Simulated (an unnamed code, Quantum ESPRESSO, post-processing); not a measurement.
### vacuum gap of 4.5 Å between two Ta(110) faces: ballistic transmission

The cell holds 16 atoms: 16 Ta. Cell: a = 3.320 Å, b = 2.875 Å, c = 39.714 Å, α = 90.0°, β = 90.0°, γ = 54.7°. It derives from Ta. Regions: left lead, 8 atoms (8 Ta); right lead, 8 atoms (8 Ta). The structure is stacked along c, and the current runs across the ab planes.

```yaml
method: plane-wave DFT, PBE, JTH PAW pseudopotentials (and 3 further levels or steps)
program: Quantum ESPRESSO 7.5, the unnamed code and post-processing
settings_of_one_run: cutoff 45 Ry, smearing, Marzari-Vanderbilt smearing, smearing width 0.01 Ry, SCF threshold 1.00e-7 Ry, jth-pbe-2.0 potentials, 9×10×1 k-mesh, mpi ranks 4, pools 4, omp threads 1
notes: Points with over 2.5 times the mean carry 39 % of T, so the mean leans on few points, and the mesh was not tested. The geometry is as built, not relaxed, and the leads are short. Semilocal functionals lack the image potential in a vacuum gap. Spin-orbit coupling is left out; depending on the atoms that carry the levels of interest, it can split and shift them by tenths of an eV to an eV or more.
conductance_from_t_at_the_fermi_level_a_cell: 0.294 G₀
conductance_per_area: 292 S/μm²
lead_channels_per_spin: 1.61
the_same_conductance_by_dft: 0.291 G₀
```

The junction conducts 0.294 G₀ a cell at the Fermi level (PBE, JTH PAW). At the Fermi level the junction passes 18 % of what the leads offer.

Wall times in the study that this comes from, which may hold more runs than are used here (PBE, Ta, 16 atoms), on shared hosts:

| program | run | k-mesh | cutoff | hardware | wall time |
| --- | --- | --- | --- | --- | --- |
| unnamed code | SCF and transmission | 9×10×1 | 420 eV | 4 threads of Arm Neoverse V2 | 49 s |

Each time is that of one step. Some steps read the files of earlier runs, which need not all be listed here.

[Logs are printed without paths, hosts, clocks, repeated set-up lines and the standing remarks that a program may print on its own settings, such as how far it seeks lower states.]

[Hosts, paths, dates, database ids (printed as entryN), source tags and the programs' standing remarks are cut or masked in the printed files.]

[Maps of the electrostatic potential energy from the unnamed code leave out the sawtooth potential of an applied field or a dipole correction, so their vacuum need not be flat; planar profiles and work functions include it.]
